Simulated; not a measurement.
## HfZnGa in the AlB2 type: lattice stability ahead of a resistivity run

Question: is the lattice of HfZnGa in the AlB2 type stable, and if so, what are its coupling constant and resistivity?

Main program and level: unnamed code; DFT PBE, scalar-relativistic, plane waves, PAW.

Most raw output is cut from this account.

The structure was built from a prototype and need not be the compound's stable phase.

### Step 1. Starting point

Symmetry: P-6m2, No. 187, hexagonal system. Conventional cell: a = 3.976 Å, b = 3.976 Å, c = 4.175 Å, α = 90.00°, β = 90.00°, γ = 120.00°. Nearest to Hf lie 6 Ga at 3.10 Å and 6 Zn at 3.10 Å. Nearest to Ga lie 3 Zn at 2.30 Å and 6 Hf at 3.10 Å. Nearest to Zn lie 3 Ga at 2.30 Å and 6 Hf at 3.10 Å. Farther neighbours are not listed.

### Step 2. Quick single point

A single point on a coarse mesh shows the starting pressure, whether the crystal is a metal and what a step costs.

The input, input.yaml:

```yaml
crystal:
  lattice:
    - [3.9764, 0.0, 0.0]
    - [-1.9882, 3.44366, 0.0]
    - [0.0, 0.0, 4.17522]
  atoms:
    - { symbol: Hf, position: [0.0, 0.0, 0.0] }
    - { symbol: Ga, position: [0.33333333, 0.66666667, 0.5] }
    - { symbol: Zn, position: [0.66666667, 0.33333333, 0.5] }
kpoints:
  mp_grid: { grid: [6, 6, 4] }
hamiltonian:
  xc: pbe
scf:
  occupations: { method: gaussian, width: 0.1 }
output:
  forces: true
  stress: true
  eigenvalues: true
```

Run with:

```bash
dft run input.yaml --threads 4 --pin off --max-ram 10240MiB --backend cpu --events-out ev --progress --plain --runs-dir out
```

It took 1.8 s on 4 threads of Arm Neoverse V1, shared host; peak memory 0.36 GiB; 5.1 s of CPU time.

This step gave:

```yaml
pressure: -4.399 GPa
volume_per_atom: 19.06 Å³
metallic_on_mesh: yes
gap_on_the_k_mesh: 0 eV
```

The start is at -4.4 GPa on this mesh and has no gap.

### Step 3. Relaxation

Lattice constant and positions set the bands and the force constants, so the cell is relaxed first.

input.yaml, as its differences from that of step 2:

```diff
@@ -10,3 +10,3 @@
 kpoints:
-  mp_grid: { grid: [6, 6, 4] }
+  mp_grid: { grid: [9, 9, 8] }
 hamiltonian:
@@ -19 +19,6 @@
   eigenvalues: true
+relax:
+  adjacent_minimum: "off"
+  f_tol: 0.005
+  max_steps: 80
+  cell: { stress_tol: 0.05 }
```

Wall time 47 s (4 threads); peak memory 0.51 GiB.

Relaxation path:

```csv
step,energy less that of the first step (eV),largest force component (eV/Å),pressure (GPa),volume (Å³)
1,0.0000,0.0000,-4.29,57.17
2,-0.2590,0.0000,-2.09,54.92
3,-0.4453,0.0000,-0.31,53.16
4,-0.6161,0.0000,-0.16,52.21
5,-0.7718,0.0000,0.91,51.02
6,-0.8456,0.0000,1.09,50.54
7,-0.8474,0.0000,-1.15,51.56
8,-0.8497,0.0000,0.02,51.03
9,-0.8497,0.0000,0.00,51.03
10*,-0.8508,0.0000,0.04,51.03
11,-0.8509,0.0000,0.00,51.05
12*,-0.8509,0.0000,0.00,51.05
```

Relaxation steps marked * repeat the geometry before them on a plane-wave basis chosen anew for their cell, so energy and pressure can jump there.

Forces are held to the 12 operations that the run works with; a distortion that breaks them can't arise in this run.

```csv
cell as run,before,after,change
a (Å),3.976,4.296,+8.0 %
b (Å),3.976,4.296,+8.0 %
c (Å),4.175,3.194,-23.5 %
volume (Å³/atom),19.06,17.02,-10.7 %
```

The relaxed structure:

```xyz
3
Lattice="4.2963 0.0000 0.0000 -2.1481 3.7207 0.0000 0.0000 0.0000 3.1935" Properties=species:S:1:pos:R:3 pbc="T T T"
Hf    0.0000    0.0000    0.0000
Ga    0.0000    2.4805    1.5968
Zn    2.1481    1.2402    1.5968
```

Numbers from this step:

| Property | Result |
| --- | --- |
| pressure | 0.003070 GPa |
| volume per atom | 17.02 Å³ |

The largest force is now zero by symmetry and the largest stress component 0.0054 GPa.

### Step 4. Relaxation

The cell moved far, so the relaxation is started again from the new cell to confirm it.

input.yaml, the sections that differ from step 3:

```yaml
crystal:
  lattice:
    - [4.2962930593, 0.0, 0.0]
    - [-2.1481465297, 3.7206989315, 0.0]
    - [0.0, 0.0, 3.1935323568]
  atoms:
    - { symbol: Hf, position: [0.0, 0.0, 0.0] }
    - { symbol: Ga, position: [0.3333333333, 0.6666666667, 0.5] }
    - { symbol: Zn, position: [0.6666666667, 0.3333333333, 0.5] }
kpoints:
  mp_grid: { grid: [9, 9, 10] }
# hamiltonian, scf, output, relax: as in step 3
```

Wall time 17 s (4 threads); peak memory 0.51 GiB; 66 s of CPU time.

Step by step:

```csv
step,energy less that of the first step (eV),largest force component (eV/Å),pressure (GPa),volume (Å³)
1,0.0000,0.0000,0.08,51.05
2,-0.0007,0.0000,0.44,50.87
3,-0.0006,0.0000,-0.36,51.22
4,-0.0009,0.0000,-0.01,51.07
5,-0.0009,0.0000,-0.01,51.07
```

The log counts 1 steps on a newly chosen plane-wave basis, not all of them marked here; energy and pressure can jump at such steps.

```csv
"conventional cell, symmetrised",before,after,change
a (Å),4.296,4.312,+0.4 %
b (Å),4.296,4.312,+0.4 %
c (Å),3.194,3.171,-0.7 %
volume (Å³/atom),17.02,17.02,+0.0 %
```

The relaxed structure:

```cif
data_structure
_symmetry_space_group_name_H-M 'P 1'
_symmetry_Int_Tables_number 1
_cell_length_a 4.3119
_cell_length_b 4.3119
_cell_length_c 3.1714
_cell_angle_alpha 90.000
_cell_angle_beta 90.000
_cell_angle_gamma 120.000
_cell_volume 51.07
loop_
_atom_site_label
_atom_site_type_symbol
_atom_site_fract_x
_atom_site_fract_y
_atom_site_fract_z
_atom_site_occupancy
Hf1 Hf 0.00000 0.00000 0.00000 1
Ga2 Ga 0.33333 0.66667 0.50000 1
Zn3 Zn 0.66667 0.33333 0.50000 1
```

Numbers from this step:

```yaml
pressure: -0.008496 GPa
```

The largest force is now zero by symmetry and the largest stress component 0.013 GPa.

### Step 5. Tight relaxation

No force is left; the cell is relaxed once more with another smearing and tight thresholds.

The input, input.yaml:

```yaml
crystal:
  lattice:
    - [4.3119306581, 0.0, 0.0]
    - [-2.1559653291, 3.7342414893, 0.0]
    - [0.0, 0.0, 3.1714497567]
  atoms:
    - { symbol: Hf, position: [0.0, 0.0, 0.0] }
    - { symbol: Ga, position: [0.3333333333, 0.6666666667, 0.5] }
    - { symbol: Zn, position: [0.6666666667, 0.3333333333, 0.5] }
kpoints:
  mp_grid: { grid: [9, 9, 8] }
hamiltonian:
  xc: pbe
scf:
  occupations: { method: methfessel_paxton, width: 0.2 }
output:
  forces: true
  stress: true
  eigenvalues: true
relax:
  adjacent_minimum: "off"
  f_tol: 0.001
  max_steps: 60
  cell: { stress_tol: 0.01 }
```

Elapsed: 17 s, on 4 threads; peak memory 0.5 GiB.

Relaxation path:

```csv
step,energy less that of the first step (eV),largest force component (eV/Å),pressure (GPa),volume (Å³)
1,0.0000,0.0000,-0.09,51.07
2,-0.0002,0.0000,-0.84,51.44
3,-0.0018,0.0000,0.07,51.02
4,-0.0018,0.0000,0.01,51.04
5,-0.0018,0.0000,0.00,51.05
6,-0.0018,0.0000,0.00,51.05
```

The log counts 1 steps on a newly chosen plane-wave basis, not all of them marked here; energy and pressure can jump at such steps.

```csv
"conventional cell, symmetrised",before,after,change
a (Å),4.312,4.295,-0.4 %
b (Å),4.312,4.295,-0.4 %
c (Å),3.171,3.195,+0.7 %
volume (Å³/atom),17.02,17.02,-0.0 %
```

Final coordinates:

```
Hf Ga Zn
1.0
     4.29546    0.00000    0.00000
    -2.14773    3.71998    0.00000
     0.00000    0.00000    3.19464
Hf Ga Zn
1 1 1
Direct
  0.00000 0.00000 0.00000
  0.33333 0.66667 0.50000
  0.66667 0.33333 0.50000
```

Numbers from this step:

```yaml
pressure: 0.001431 GPa
```

The largest force is now zero by symmetry and the largest stress component 0.0018 GPa, small enough for phonons.

### Step 6. Phonons by linear response: q 2×2×2, k 4×4×6

Couplings are defined for a stable lattice alone, so phonons come first.

The input, input.yaml:

```yaml
crystal:
  lattice:
    - [4.2954597583, 0.0, 0.0]
    - [-2.1477298792, 3.7199772716, 0.0]
    - [0.0, 0.0, 3.1946434825]
  atoms:
    - { symbol: Hf, position: [0.0, 0.0, 0.0] }
    - { symbol: Ga, position: [0.3333333333, 0.6666666667, 0.5] }
    - { symbol: Zn, position: [0.6666666667, 0.3333333333, 0.5] }
kpoints:
  mp_grid: { grid: [4, 4, 6] }
hamiltonian:
  xc: pbe
scf:
  occupations: { method: methfessel_paxton, width: 0.2 }
output:
  eigenvalues: true
phonons:
  method: dfpt
  qmesh: [2, 2, 2]
  temperatures: { t_max: 1000, t_step: 50 }
  qpath:
    path:
      - [[0.0, 0.0, 0.0], [0.5, 0.0, 0.0], [0.33333333, 0.33333333, 0.0], [0.0, 0.0, 0.0], [0.0, 0.0, 0.5], [0.5, 0.0, 0.5], [0.33333333, 0.33333333, 0.5], [0.0, 0.0, 0.5]]
      - [[0.5, 0.0, 0.5], [0.5, 0.0, 0.0]]
      - [[0.33333333, 0.33333333, 0.5], [0.33333333, 0.33333333, 0.0]]
    npoints: 10
```

Wall time 43 s (4 threads); peak memory 0.57 GiB.

Numbers from this step:

```yaml
share_of_imaginary_modes_in_the_plain_interpolation_between_solved_wavevectors: 0.0099
highest_frequency_solved_or_plainly_interpolated: 257.9 cm⁻¹
```

Solved on the 2×2×2 mesh alone; all other wavevectors are interpolated. Phonon branches along the path, in cm⁻¹:

```csv
point,branch 1,branch 2,branch 3,branch 4,branch 5,branch 6,branch 7,branch 8,branch 9
Γ,0,0,0,71,129,154,154,234,234
halfway,54,57,77,81,121,139,149,234,246
M,85,86,92,93,106,113,171,225,256
halfway,83,89,90,94,105,113,182,220,257
K,85,86,93,95,103,112,202,206,258
halfway,59,65,83,84,119,135,153,233,248
Γ,0,0,0,71,129,154,154,234,234
halfway,46,73,73,80,137,149,149,237,237
A,-26,117,120,120,130,130,140,240,240
halfway,-21,84,109,124,126,149,155,231,241
L,-11,47,115,121,127,147,163,225,243
halfway,12,49,113,118,126,145,174,213,249
H,17,51,109,119,126,143,192,194,252
halfway,-16,76,110,123,124,148,160,226,244
A,-26,117,120,120,130,130,140,240,240
jump to L,-11,47,115,121,127,147,163,225,243
halfway,45,70,109,110,118,130,168,225,250
M,85,86,92,93,106,113,171,225,256
jump to H,17,51,109,119,126,143,192,194,252
halfway,57,59,108,113,114,126,198,199,255
K,85,86,93,95,103,112,202,206,258
```

Lowest modes at the softest wavevector of the mesh. Modes at q = (0.000, 0.000, 0.500), with each element's share of the kinetic energy (negative means imaginary):

```csv
mode,frequency (cm⁻¹),Hf %,Ga %,Zn %
1,-25.7,0,32,68
2,117.3,100,0,0
3,120.3,100,0,0
4,120.3,100,0,0
5,130.5,0,50,50
6,130.5,0,50,50
```

Displacements in mode 1 (-25.7 cm⁻¹), the largest set to 1, in the home cell:
```
Hf1  0.00  0.00  0.00
Ga2  0.00  0.00 -0.66
Zn3  0.00  0.00  1.00
```

Displacements in mode 5 (130.5 cm⁻¹), the largest set to 1, in the home cell (x, y, z of the real part, then of the imaginary part):
```
Hf1  0.00  0.00  0.00  0.00  0.00  0.00
Ga2  0.25  0.97  0.00 -0.05  0.01  0.00
Zn3  0.26  1.00  0.00 -0.05  0.01  0.00
```

Among the solved wavevectors the lowest mode, translations apart, is -25.7 cm⁻¹, imaginary.

### Step 7. Phonons: q 3×3×2, k 6×6×8

An imaginary mode on so few k-points may come from the sampling, so the phonons are repeated with another q and k mesh.

input.yaml, as its differences from that of step 6:

```diff
@@ -10,3 +10,3 @@
 kpoints:
-  mp_grid: { grid: [4, 4, 6] }
+  mp_grid: { grid: [6, 6, 8] }
 hamiltonian:
@@ -19,3 +19,3 @@
   method: dfpt
-  qmesh: [2, 2, 2]
+  qmesh: [3, 3, 2]
   temperatures: { t_max: 1000, t_step: 50 }
```

It took 2.9 min on 4 threads; peak memory 0.84 GiB.

Numbers from this step:

```yaml
zero_point_energy: 0.07798 eV/cell
share_of_imaginary_modes_in_the_plain_interpolation_between_solved_wavevectors: 0.0028
highest_frequency_solved_or_plainly_interpolated: 257.2 cm⁻¹
```

Solved on the 3×3×2 mesh alone; all other wavevectors are interpolated. Phonon branches along the path, in cm⁻¹:

```csv
point,branch 1,branch 2,branch 3,branch 4,branch 5,branch 6,branch 7,branch 8,branch 9
Γ,0,0,0,79,131,159,159,247,247
halfway,59,62,86,90,124,142,148,241,252
M,90,95,96,98,110,114,177,222,257
halfway,92,93,96,97,108,115,185,219,256
K,94,94,95,98,105,114,202,207,255
halfway,65,69,88,96,122,138,151,239,252
Γ,0,0,0,79,131,159,159,247,247
halfway,72,76,76,94,144,154,154,244,244
A,66,127,127,131,131,142,147,241,241
halfway,63,85,122,124,126,160,161,234,243
L,-29,87,118,118,123,156,169,227,245
halfway,-15,74,114,121,122,152,180,217,249
H,32,54,110,119,128,147,198,200,251
halfway,62,76,121,123,124,160,165,230,245
A,66,127,127,131,131,142,147,241,241
jump to L,-29,87,118,118,123,156,169,227,245
halfway,44,89,108,113,118,138,174,224,251
M,90,95,96,98,110,114,177,222,257
jump to H,32,54,110,119,128,147,198,200,251
halfway,59,66,108,116,118,131,200,204,253
K,94,94,95,98,105,114,202,207,255
```

Lowest modes at the softest wavevector of the mesh. Modes at q = (0.333, 0.333, 0.500), with each element's share of the kinetic energy:

```csv
mode,frequency (cm⁻¹),Hf %,Ga %,Zn %
1,31.8,42,0,58
2,54.2,61,39,0
3,109.8,55,13,32
4,118.6,41,40,19
5,127.8,58,0,42
6,147.0,39,61,0
```

Displacements in mode 1 (31.8 cm⁻¹), the largest set to 1, in the home cell (x, y, z of the real part, then of the imaginary part):
```
Hf1 -0.32 -0.18  0.00 -0.18  0.32  0.00
Ga2  0.00  0.00  0.00  0.00  0.00  0.00
Zn3  0.00  0.00 -1.00  0.00  0.00  0.00
```

Displacements in mode 4 (118.6 cm⁻¹), the largest set to 1, in the home cell (x, y, z of the real part, then of the imaginary part):
```
Hf1  0.00  0.00  0.90  0.00  0.00  0.00
Ga2  0.00  1.00  0.00  1.00  0.00  0.00
Zn3 -0.62 -0.36  0.00  0.36 -0.62  0.00
```

The modes has structure finer than the step of the table below, so its rows give means over 10 cm⁻¹, whole bins alone (the curve runs from -36.3 to 275 cm⁻¹). Peaks (cm⁻¹: height): Ga 81.1: 0.0246, 122.2: 0.0275, 153.5: 0.0233, 225.9: 0.0208, 249.4: 0.0425; Hf 118.3: 0.0616; Zn 67.4: 0.0205, 83.1: 0.0264, 122.2: 0.0268, 173.1: 0.0157, 225.9: 0.0196, 249.4: 0.0421.

Phonopy on the run's constants, 15x15x17 mesh, Gaussian sigma 2.2 cm⁻¹. Table of modes by wavenumber; means over each step; values in 1/cm⁻¹/cell:

```csv
wavenumber (cm⁻¹),Ga,Hf,Zn
-30,4.9e-5,2.4e-4,1.3e-4
-20,1.9e-4,8.9e-4,5.2e-4
-10,5.6e-5,2.7e-4,1.6e-4
0,7.7e-5,3.2e-4,1.9e-4
10,1.8e-4,8.0e-4,4.8e-4
20,5.4e-4,0.00224,0.00134
30,9.5e-4,0.00406,0.00262
40,0.00155,0.00595,0.00362
50,0.00246,0.00861,0.00520
60,0.00543,0.0146,0.0106
70,0.0110,0.0180,0.0174
80,0.0223,0.0218,0.0233
90,0.0151,0.0184,0.0169
100,0.00738,0.0290,0.00696
110,0.0109,0.0506,0.0127
120,0.0253,0.0539,0.0247
130,0.0200,0.0224,0.0162
140,0.0146,0.0133,0.00919
150,0.0195,0.0152,0.0121
160,0.0177,0.0110,0.0132
170,0.0128,0.00201,0.0130
180,0.00818,8.8e-4,0.00905
190,0.00324,3.8e-4,0.00426
200,9.9e-4,1.1e-4,0.00133
210,0.00420,2.8e-4,0.00305
220,0.0137,9.5e-4,0.0123
230,0.0177,0.00106,0.0168
240,0.0203,5.8e-4,0.0197
250,0.0377,0.00165,0.0372
260,0.00591,3.9e-4,0.00582
```

No LO-TO term; unit eigenvectors of the mass-weighted matrix. Modes at Γ, with each element's share of the kinetic energy:

```csv
mode,frequency (cm⁻¹),symmetry,Hf %,Ga %,Zn %
1,0.0,unnamed,57,22,21
2,0.0,unnamed,57,22,21
3,0.0,unnamed,57,22,21
4,78.9,A2'',0,46,54
5,130.6,A2'',43,31,26
6,159.1,E',43,26,31
7,159.1,E',43,26,31
8,247.1,E',0,51,48
9,247.1,E',0,51,48
```

Displacements in mode 4 (78.9 cm⁻¹), the largest set to 1:
```
Hf1  0.00  0.00 -0.01
Ga2  0.00  0.00 -0.90
Zn3  0.00  0.00  1.00
```

Displacements in mode 6 (159.1 cm⁻¹), the largest set to 1:
```
Hf1  0.25  0.72  0.00
Ga2 -0.31 -0.90  0.00
Zn3 -0.35 -1.00  0.00
```

Among the solved wavevectors the lowest mode, translations apart, is 31.8 cm⁻¹, so these are real on this k mesh.

### Step 8. Coupling and resistivity: q 3×3×2, k 6×6×8, scattering 8×8×12

Phonons, couplings and the Boltzmann equation in one run.

input.yaml, as its differences from that of step 7:

```diff
@@ -27 +27,5 @@
     npoints: 10
+  electrical_resistivity:
+    mesh: [8, 8, 12]
+    temperatures: [20.0, 50.0, 77.0, 100.0, 150.0, 200.0, 300.0, 400.0, 600.0, 800.0]
+  superconductivity: { mesh: [8, 8, 12] }
```

Elapsed: 3.7 min, on 4 threads; peak memory 0.85 GiB.

The run ended with an error.

The program's message: “electrical resistivity: the mode of lowest frequency at the wavevector [0.0000, -0.5000, -0.5000] is imaginary, -28.78 cm⁻¹ (written negative): every mode at the wavevectors of the force constants' ow …”

The run stops because a mode is imaginary on the scattering mesh, where no scattering rate is defined; denser k meshes, other smearings and, between solved wavevectors, finer q meshes show whether the instability is real.

### Step 9. Results

```
phonon run of the rows without a label of their own : PBE, q 3×3×2, k 6×6×8
softest mode on the q mesh                          : 31.8 cm⁻¹ at q = (0.333, 0.333, 0.5)
highest frequency, solved or plainly interpolated   : 257 cm⁻¹
```

**Reading.** The two phonon runs disagree on stability; they sample different wavevectors on different k meshes. Spin–orbit coupling, left out here, matters for Hf. The phonon runs are not spin-polarised. The structure was built by hand as an ordered model, and its stability against other phases was not tested.

[Logs are printed without paths, hosts, clocks, repeated set-up lines and the standing remarks that a program may print on its own settings, such as how far it seeks lower states.]

[Hosts, paths, dates, database ids (printed as entryN), source tags and the programs' standing remarks are cut or masked in the printed files.]
